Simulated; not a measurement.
# SiC/Mg: a contact from a semiconductor to a metal, part 2 of 3

Is SiC/Mg a contact for electrons or for holes? The semiconductor is SiC zinc blende(111), undoped, with its far face capped by hydrogen, and the metal is Mg hcp(0001), in direct contact. After relaxation the nearest pair at the metal is Mg–Si at 3.00 Å, at a slant. The common net has a side of 3.097 Å, which strains the semiconductor by +0.0 % and the metal by -2.9 %, against typed lattice constants near PBE's. The first steps treat the bulk crystals alone.

PBE DFT, plane waves, PAW files (the session's first sound run).

So far, potential step in the lower lead (meV): step 5 (the contact's transmission, atomic planes in the barrier 6 …) 3.5.

**6. T(E) from the semiconductor into the metal, atomic planes in the barrier 10, gap between the electrodes 15.06 Å**

System of this step: SiC/Mg. The cell holds 43 atoms: 15 C, 15 Si, 12 Mg and 1 H. Cell: a = 3.097 Å, b = 3.097 Å, c = 96.217 Å, α = 90.0°, β = 90.0°, γ = 120.0°. Regions: left electrode, 20 atoms (10 C and 10 Si); barrier, 10 atoms (5 C and 5 Si); right electrode, 12 atoms (12 Mg). Vacuum lies along c.

More semiconductor under the metal, by copies of a relaxed pair of planes.

Input file input.yaml:

```yaml
crystal:
  lattice:
    - [3.097, 0.0, 0.0]
    - [-1.5485, 2.6820806755, 0.0]
    - [0.0, 0.0, 96.2172067512]
  atoms:
    - { symbol: C, position: [0.66666667, 0.33333333, 0.1569365866] }
    - { symbol: Si, position: [0.0, 0.0, 0.1635061946] }
    - { symbol: C, position: [0.0, 0.0, 0.1832174621] }
    - { symbol: Si, position: [0.33333333, 0.66666667, 0.1897870701] }
    - { symbol: C, position: [0.33333333, 0.66666667, 0.2094983376] }
    - { symbol: Si, position: [0.66666667, 0.33333333, 0.2160679456] }
    - { symbol: C, position: [0.66666667, 0.33333333, 0.2357792131] }
    - { symbol: Si, position: [0.0, 0.0, 0.2423488211] }
[... 31 atom lines left out ...]
    - { symbol: Mg, position: [0.66666667, 0.33333333, 0.8001878855] }
    - { symbol: Mg, position: [0.0, 0.0, 0.8273418827] }
    - { symbol: Mg, position: [0.66666667, 0.33333333, 0.85449588] }
    - { symbol: H, position: [0.66666667, 0.33333333, 0.14550412] }
kpoints:
  mp_grid: { grid: [12, 12, 1] }
scf:
  occupations: { method: fermi_dirac, width: 0.1 }
  max_iter: 150
hamiltonian:
  xc: pbe
efield:
  axis: 3
  dipole_correction: true
output:
  transmission:
    kmesh: [18, 18]
    e_range: [-2.5, 2.5]
    de: 0.05
    leads: [[8, 10], [36, 38]]
  dos: { projected: true, e_range: [-6, 5], de: 0.05 }
  write_potential: true
  write_density: true
  volumetric_format: npy
```

Command:

```console
> dft run input.yaml --threads 4 --pin off --max-ram 12288MiB --backend cpu --events-out ev --progress --plain --runs-dir out
```

It took 5.1 min on 4 threads of Arm Neoverse V1, shared host; peak memory 4.2 GiB; 20 min of CPU time.

Numbers from this step:

| Quantity | Value |
| --- | --- |
| free energy | -36408.0176 eV |
| Fermi energy | 5.153 eV |
| potential step in the lower lead | 9.2 meV |
| work function, upper face | 3.716 eV |
| work function, lower face | 3.140 eV |
| dipole moment | -0.02644 e·Å |
| dipole field | -0.005986 V/Å |

One spin. Transmission, zone mean against energy, zero at the Fermi level:

| energy (eV) | transmission, zone mean |
| --- | --- |
| -2.50 | 0.600 |
| -2.35 | 0.576 |
| -2.25 | 0.524 |
| -2.10 | 0.441 |
| -1.95 | 0.350 |
| -1.80 | 0.271 |
| -1.70 | 0.204 |
| -1.55 | 0.137 |
| -1.40 | 0.0625 |
| -1.30 | 0.0415 |
| -1.15 | 0.0126 |
| -1.00 | 0 |
| -0.90 | 0 |
| -0.75 | 0 |
| -0.60 | 0 |
| -0.45 | 0 |
| -0.35 | 0 |
| -0.20 | 0 |
| -0.05 | 0 |
| 0.00 | 0 |
| 0.05 | 0 |
| 0.20 | 0 |
| 0.35 | 0.00388 |
| 0.45 | 0.0121 |
| 0.60 | 0.0343 |
| 0.75 | 0.0417 |
| 0.90 | 0.0841 |
| 1.00 | 0.101 |
| 1.15 | 0.130 |
| 1.30 | 0.163 |
| 1.40 | 0.207 |
| 1.55 | 0.222 |
| 1.70 | 0.240 |
| 1.80 | 0.238 |
| 1.95 | 0.306 |
| 2.10 | 0.331 |
| 2.25 | 0.349 |
| 2.35 | 0.387 |
| 2.40 | 0.409 |
| 2.50 | 0.388 |

One spin. The open channels, zone mean by energy, zero at the Fermi level:

| energy (eV) | lower lead | upper lead |
| --- | --- | --- |
| -2.50 | 1.41 | 0.818 |
| -2.35 | 1.43 | 0.873 |
| -2.25 | 1.28 | 0.873 |
| -2.10 | 1.05 | 0.920 |
| -1.95 | 0.787 | 0.929 |
| -1.80 | 0.620 | 0.944 |
| -1.70 | 0.583 | 0.907 |
| -1.55 | 0.435 | 0.910 |
| -1.40 | 0.324 | 0.948 |
| -1.30 | 0.213 | 1.00 |
| -1.15 | 0.0648 | 0.966 |
| -1.00 | 0 | 1.02 |
| -0.90 | 0 | 0.929 |
| -0.75 | 0 | 0.948 |
| -0.60 | 0 | 0.836 |
| -0.45 | 0 | 0.769 |
| -0.35 | 0 | 0.799 |
| -0.20 | 0 | 0.892 |
| -0.05 | 0 | 0.873 |
| 0.00 | 0 | 0.873 |
| 0.05 | 0 | 0.855 |
| 0.20 | 0 | 0.929 |
| 0.35 | 0.00926 | 0.954 |
| 0.45 | 0.0278 | 0.972 |
| 0.60 | 0.0648 | 1.05 |
| 0.75 | 0.0648 | 1.32 |
| 0.90 | 0.120 | 1.25 |
| 1.00 | 0.139 | 1.27 |
| 1.15 | 0.176 | 1.25 |
| 1.30 | 0.213 | 1.25 |
| 1.40 | 0.306 | 1.32 |
| 1.55 | 0.306 | 1.29 |
| 1.70 | 0.343 | 1.29 |
| 1.80 | 0.361 | 1.19 |
| 1.95 | 0.472 | 1.28 |
| 2.10 | 0.528 | 1.28 |
| 2.25 | 0.565 | 1.45 |
| 2.35 | 0.602 | 1.48 |
| 2.50 | 0.639 | 1.47 |

Projected DOS an atom over height of the atomic layer and energy from the Fermi level. Layers: H C Si C Si C Si C Si C Si C Si C Si C Si C Si C Si C Si C Si C Si C Si C Si Mg Mg Mg Mg Mg Mg Mg Mg Mg Mg Mg Mg; projections on atoms miss part of the total, and the computed bands can run out at the top of the range; a column is the mean of 3 neighbouring layers, the last of those left over.

Ten even steps from '_' (0.000 states/eV) to '@' (0.643 states/eV), each cell a mean:
```
----++==++==++==++==..________
====++==++==++==++==..________
--==++==++==++==++==::________
::::--::--::--::----::______..
::::::::::::::::::::::........
__..................::........
__..................::........
__________________..::......::
____________________::::::::::
____________________::::::..::
____________________::........
____________________::..::::::
..::..::..::......::--------==
--++--++--++--++--====--======
==%%++%%++%%++%%++##==----====
++@@**@@**@@**@@**%%==========
++@@##@@##@@##@@##%%==========
++@@##@@##@@##@@##%%==------==
==@@**%%##%%##%%##%%==========
++##++##++##**##++##----------
++++++++==++==++==**--::::::::
**++++++++++++**++**--::::::..
```
Columns: height of the atomic layer (Å) from 14.9 to 82.2 (not evenly spaced); rows upwards: energy from the Fermi level (eV) from -6 to 5.

The semiconductor's channels close between -1.10 and +0.30 eV. In the worse lead the potential repeats within 9.2 meV, which the program lets pass.

**7. T(E) from the semiconductor into the metal, atomic planes in the barrier 14, gap between the electrodes 20.11 Å**

System of this step: SiC/Mg. The cell holds 47 atoms: 17 C, 17 Si, 12 Mg and 1 H. Its edges and angles: a = 3.097 Å, b = 3.097 Å, c = 101.271 Å, α = 90.0°, β = 90.0°, γ = 120.0°. Regions: left electrode, 20 atoms (10 C and 10 Si); barrier, 14 atoms (7 C and 7 Si); right electrode, 12 atoms (12 Mg). Vacuum lies along c.

Input file input.yaml:

```yaml
crystal:
  lattice:
    - [3.097, 0.0, 0.0]
    - [-1.5485, 2.6820806755, 0.0]
    - [0.0, 0.0, 101.2705621882]
  atoms:
    - { symbol: C, position: [0.66666667, 0.33333333, 0.1491055216] }
    - { symbol: Si, position: [0.0, 0.0, 0.1553473092] }
    - { symbol: C, position: [0.0, 0.0, 0.1740749933] }
    - { symbol: Si, position: [0.33333333, 0.66666667, 0.1803167808] }
    - { symbol: C, position: [0.33333333, 0.66666667, 0.1990444649] }
    - { symbol: Si, position: [0.66666667, 0.33333333, 0.2052862525] }
    - { symbol: C, position: [0.66666667, 0.33333333, 0.2240139366] }
    - { symbol: Si, position: [0.0, 0.0, 0.2302557241] }
[... 35 atom lines left out ...]
    - { symbol: Mg, position: [0.33333333, 0.66666667, 0.81015842] }
    - { symbol: Mg, position: [0.66666667, 0.33333333, 0.835957445] }
    - { symbol: Mg, position: [0.33333333, 0.66666667, 0.86175647] }
    - { symbol: H, position: [0.66666667, 0.33333333, 0.13824353] }
kpoints:
  mp_grid: { grid: [12, 12, 1] }
scf:
  occupations: { method: fermi_dirac, width: 0.1 }
  max_iter: 150
hamiltonian:
  xc: pbe
efield:
  axis: 3
  dipole_correction: true
output:
  transmission:
    kmesh: [18, 18]
    e_range: [-2.5, 2.5]
    de: 0.05
    leads: [[8, 10], [40, 42]]
  dos: { projected: true, e_range: [-6, 5], de: 0.05 }
  write_potential: true
  write_density: true
  volumetric_format: npy
```

Wall time 6.6 min (4 threads); peak memory 4.7 GiB; 25 min of CPU time.

The semiconductor's channels close between -1.10 and +0.30 eV. In the worse lead the potential repeats within 18 meV, which the program lets pass.

**8. Side by side**

Times are for 4 threads of Arm Neoverse V1, shared host. The runs compared:

| no. | gap between the electrodes (Å) | potential step in the lower lead (meV) | time | memory (GiB) |
| --- | --- | --- | --- | --- |
| 1 | 10.01 | 3.5 | 4 min | 3.8 |
| 2 | 15.06 | 9.2 | 5.1 min | 4.2 |
| 3 | 20.11 | 18 | 6.6 min | 4.7 |

The runs together. Transmission, zone mean against energy, zero at the Fermi level:

| energy (eV) | 10.01 | 15.06 | 20.11 |
| --- | --- | --- | --- |
| -2.400 | 0.577 | 0.588 | 0.597 |
| -2.200 | 0.501 | 0.503 | 0.502 |
| -2.000 | 0.393 | 0.385 | 0.381 |
| -1.800 | 0.271 | 0.271 | 0.278 |
| -1.600 | 0.161 | 0.160 | 0.169 |
| -1.400 | 0.0647 | 0.0625 | 0.0675 |
| -1.200 | 0.0218 | 0.0191 | 0.0186 |
| -1.000 | 0 | 0 | 0 |
| -0.800 | 0 | 0 | 0 |
| -0.600 | 0 | 0 | 0 |
| -0.400 | 0 | 0 | 0 |
| -0.200 | 0 | 0 | 0 |
| 0.000 | 0 | 0 | 0 |
| 0.200 | 0 | 0 | 0 |
| 0.400 | 0.00425 | 0.00461 | 0.00771 |
| 0.600 | 0.0324 | 0.0343 | 0.0313 |
| 0.800 | 0.0568 | 0.0709 | 0.0682 |
| 1.000 | 0.103 | 0.101 | 0.0988 |
| 1.200 | 0.135 | 0.133 | 0.144 |
| 1.400 | 0.186 | 0.207 | 0.208 |
| 1.600 | 0.224 | 0.222 | 0.225 |
| 1.800 | 0.238 | 0.238 | 0.238 |
| 2.000 | 0.311 | 0.315 | 0.312 |
| 2.200 | 0.342 | 0.341 | 0.338 |
| 2.400 | 0.412 | 0.409 | 0.408 |

**9. The first cell with another functional, cutoff 500 eV**

This step: r2SCAN DFT, plane waves, PAW files; ballistic transmission by layer matching between semi-infinite leads.

System of this step: SiC/Mg. The cell holds 39 atoms: 13 C, 13 Si, 12 Mg and 1 H. Cell: a = 3.097 Å, b = 3.097 Å, c = 91.164 Å, α = 90.0°, β = 90.0°, γ = 120.0°. Regions: left electrode, 20 atoms (10 C and 10 Si); barrier, 6 atoms (3 C and 3 Si); right electrode, 12 atoms (12 Mg). Vacuum lies along c.

r2SCAN opens the gap somewhat, so the first cell is run again with it to see how the barriers share the change.

Input file input.yaml:

```yaml
crystal:
  lattice:
    - [3.097, 0.0, 0.0]
    - [-1.5485, 2.6820806755, 0.0]
    - [0.0, 0.0, 91.1638513143]
  atoms:
    - { symbol: C, position: [0.66666667, 0.33333333, 0.165635828] }
    - { symbol: Si, position: [0.0, 0.0, 0.1725695998] }
    - { symbol: C, position: [0.0, 0.0, 0.1933734937] }
    - { symbol: Si, position: [0.33333333, 0.66666667, 0.2003072655] }
    - { symbol: C, position: [0.33333333, 0.66666667, 0.2211111594] }
    - { symbol: Si, position: [0.66666667, 0.33333333, 0.2280449312] }
    - { symbol: C, position: [0.66666667, 0.33333333, 0.2488488251] }
    - { symbol: Si, position: [0.0, 0.0, 0.2557825968] }
[... 27 atom lines left out ...]
    - { symbol: Mg, position: [0.0, 0.0, 0.7891119862] }
    - { symbol: Mg, position: [0.33333333, 0.66666667, 0.8177711722] }
    - { symbol: Mg, position: [0.0, 0.0, 0.8464303581] }
    - { symbol: H, position: [0.66666667, 0.33333333, 0.1535696419] }
kpoints:
  mp_grid: { grid: [12, 12, 1] }
scf:
  occupations: { method: fermi_dirac, width: 0.1 }
  max_iter: 150
hamiltonian:
  xc: r2scan
efield:
  axis: 3
  dipole_correction: true
output:
  transmission:
    kmesh: [18, 18]
    e_range: [-2.5, 2.5]
    de: 0.05
    leads: [[8, 10], [32, 34]]
  dos: { projected: true, e_range: [-6, 5], de: 0.05 }
  write_potential: true
  write_density: true
  volumetric_format: npy
```

Elapsed: 7.4 min, on 4 threads; peak memory 5.8 GiB; 29 min of CPU time.

Numbers from this step:

| Quantity | Value |
| --- | --- |
| free energy | -34719.0563 eV |
| Fermi energy | 4.866 eV |
| channels of the upper lead | 0.8549 |
| potential step in the lower lead | 0.5 meV |
| potential step in the upper lead | 11.5 meV |
| work function, upper face | 3.822 eV |
| work function, lower face | 3.145 eV |
| dipole moment | -0.03108 e·Å |
| dipole field | -0.007426 V/Å |

One spin. Transmission, zone mean against energy, zero at the Fermi level:

| energy (eV) | transmission, zone mean |
| --- | --- |
| -2.50 | 0.531 |
| -2.35 | 0.452 |
| -2.25 | 0.397 |
| -2.10 | 0.304 |
| -1.95 | 0.225 |
| -1.80 | 0.153 |
| -1.70 | 0.0934 |
| -1.55 | 0.0408 |
| -1.40 | 0.00649 |
| -1.30 | 0.00685 |
| -1.15 | 0 |
| -1.00 | 0 |
| -0.90 | 0 |
| -0.75 | 0 |
| -0.60 | 0 |
| -0.45 | 0 |
| -0.35 | 0 |
| -0.20 | 0 |
| -0.05 | 0 |
| 0.00 | 0 |
| 0.05 | 0 |
| 0.20 | 0 |
| 0.35 | 0 |
| 0.45 | 0 |
| 0.60 | 0.00454 |
| 0.75 | 0.0289 |
| 0.90 | 0.0412 |
| 1.00 | 0.0728 |
| 1.15 | 0.0975 |
| 1.30 | 0.126 |
| 1.40 | 0.137 |
| 1.55 | 0.163 |
| 1.70 | 0.213 |
| 1.80 | 0.221 |
| 1.95 | 0.237 |
| 2.10 | 0.236 |
| 2.25 | 0.292 |
| 2.35 | 0.310 |
| 2.50 | 0.343 |

One spin. The open channels, zone mean by energy, zero at the Fermi level:

| energy (eV) | lower lead | upper lead |
| --- | --- | --- |
| -2.50 | 1.28 | 0.873 |
| -2.35 | 1.08 | 0.873 |
| -2.25 | 0.972 | 0.920 |
| -2.10 | 0.75 | 0.917 |
| -1.95 | 0.620 | 0.907 |
| -1.80 | 0.472 | 0.907 |
| -1.70 | 0.398 | 0.870 |
| -1.55 | 0.287 | 0.944 |
| -1.40 | 0.157 | 0.948 |
| -1.30 | 0.0648 | 0.948 |
| -1.15 | 0 | 0.966 |
| -1.00 | 0 | 0.910 |
| -0.90 | 0 | 0.892 |
| -0.75 | 0 | 0.873 |
| -0.60 | 0 | 0.75 |
| -0.45 | 0 | 0.713 |
| -0.35 | 0 | 0.688 |
| -0.20 | 0 | 0.781 |
| -0.05 | 0 | 0.818 |
| 0.00 | 0 | 0.855 |
| 0.05 | 0 | 0.762 |
| 0.20 | 0 | 0.818 |
| 0.35 | 0 | 0.843 |
| 0.45 | 0 | 0.954 |
| 0.60 | 0.00926 | 0.972 |
| 0.75 | 0.0648 | 1.29 |
| 0.90 | 0.0648 | 1.25 |
| 1.00 | 0.120 | 1.27 |
| 1.15 | 0.139 | 1.25 |
| 1.30 | 0.176 | 1.25 |
| 1.40 | 0.176 | 1.32 |
| 1.55 | 0.213 | 1.29 |
| 1.70 | 0.306 | 1.25 |
| 1.80 | 0.306 | 1.23 |
| 1.95 | 0.343 | 1.18 |
| 2.10 | 0.361 | 1.19 |
| 2.25 | 0.472 | 1.24 |
| 2.35 | 0.528 | 1.28 |
| 2.50 | 0.565 | 1.35 |

Projected DOS an atom over height of the atomic layer and energy from the Fermi level. Layers: H C Si C Si C Si C Si C Si C Si C Si C Si C Si C Si C Si C Si C Si Mg Mg Mg Mg Mg Mg Mg Mg Mg Mg Mg Mg; projections on atoms miss part of the total, and the computed bands can run out at the top of the range; a column is the mean of 3 neighbouring layers, the last of those left over.

Ten even steps from '_' (0.000 states/eV) to '@' (0.617 states/eV), each cell a mean:
```
====++++**==++====________
--==++==++==++====________
----==--==--==--==________
::::::::::::::::--........
....::..::..::..::........
__..............::........
__............__::........
________________::::......
________________..::::::::
________________..::::::..
________________..........
________________........::
..____..__..__..::::::::--
::==--==::==::==--::------
--##==**==##==****------==
++@@**@@**@@**@@++------==
++@@**@@**@@##@@**========
++@@##@@##@@##@@**--------
==@@%%@@##@@##@@##------==
++@@**%%**%%**%%**--====--
==**++**++**++****--------
++====++==++==++++::::::::
```
Columns: height of the atomic layer (Å) from 14.9 to 74.5 (not evenly spaced); rows upwards: energy from the Fermi level (eV) from -6 to 5.

The semiconductor's channels close between -1.25 and +0.50 eV. In the worse lead the potential repeats within 12 meV, which the program lets pass.

(Part 2 of 3 ends here.)

[Logs are printed without paths, hosts, clocks, repeated set-up lines and the standing remarks that a program may print on its own settings, such as how far it seeks lower states.]

[Hosts, paths, dates, database ids (printed as entryN), source tags and the programs' standing remarks are cut or masked in the printed files.]
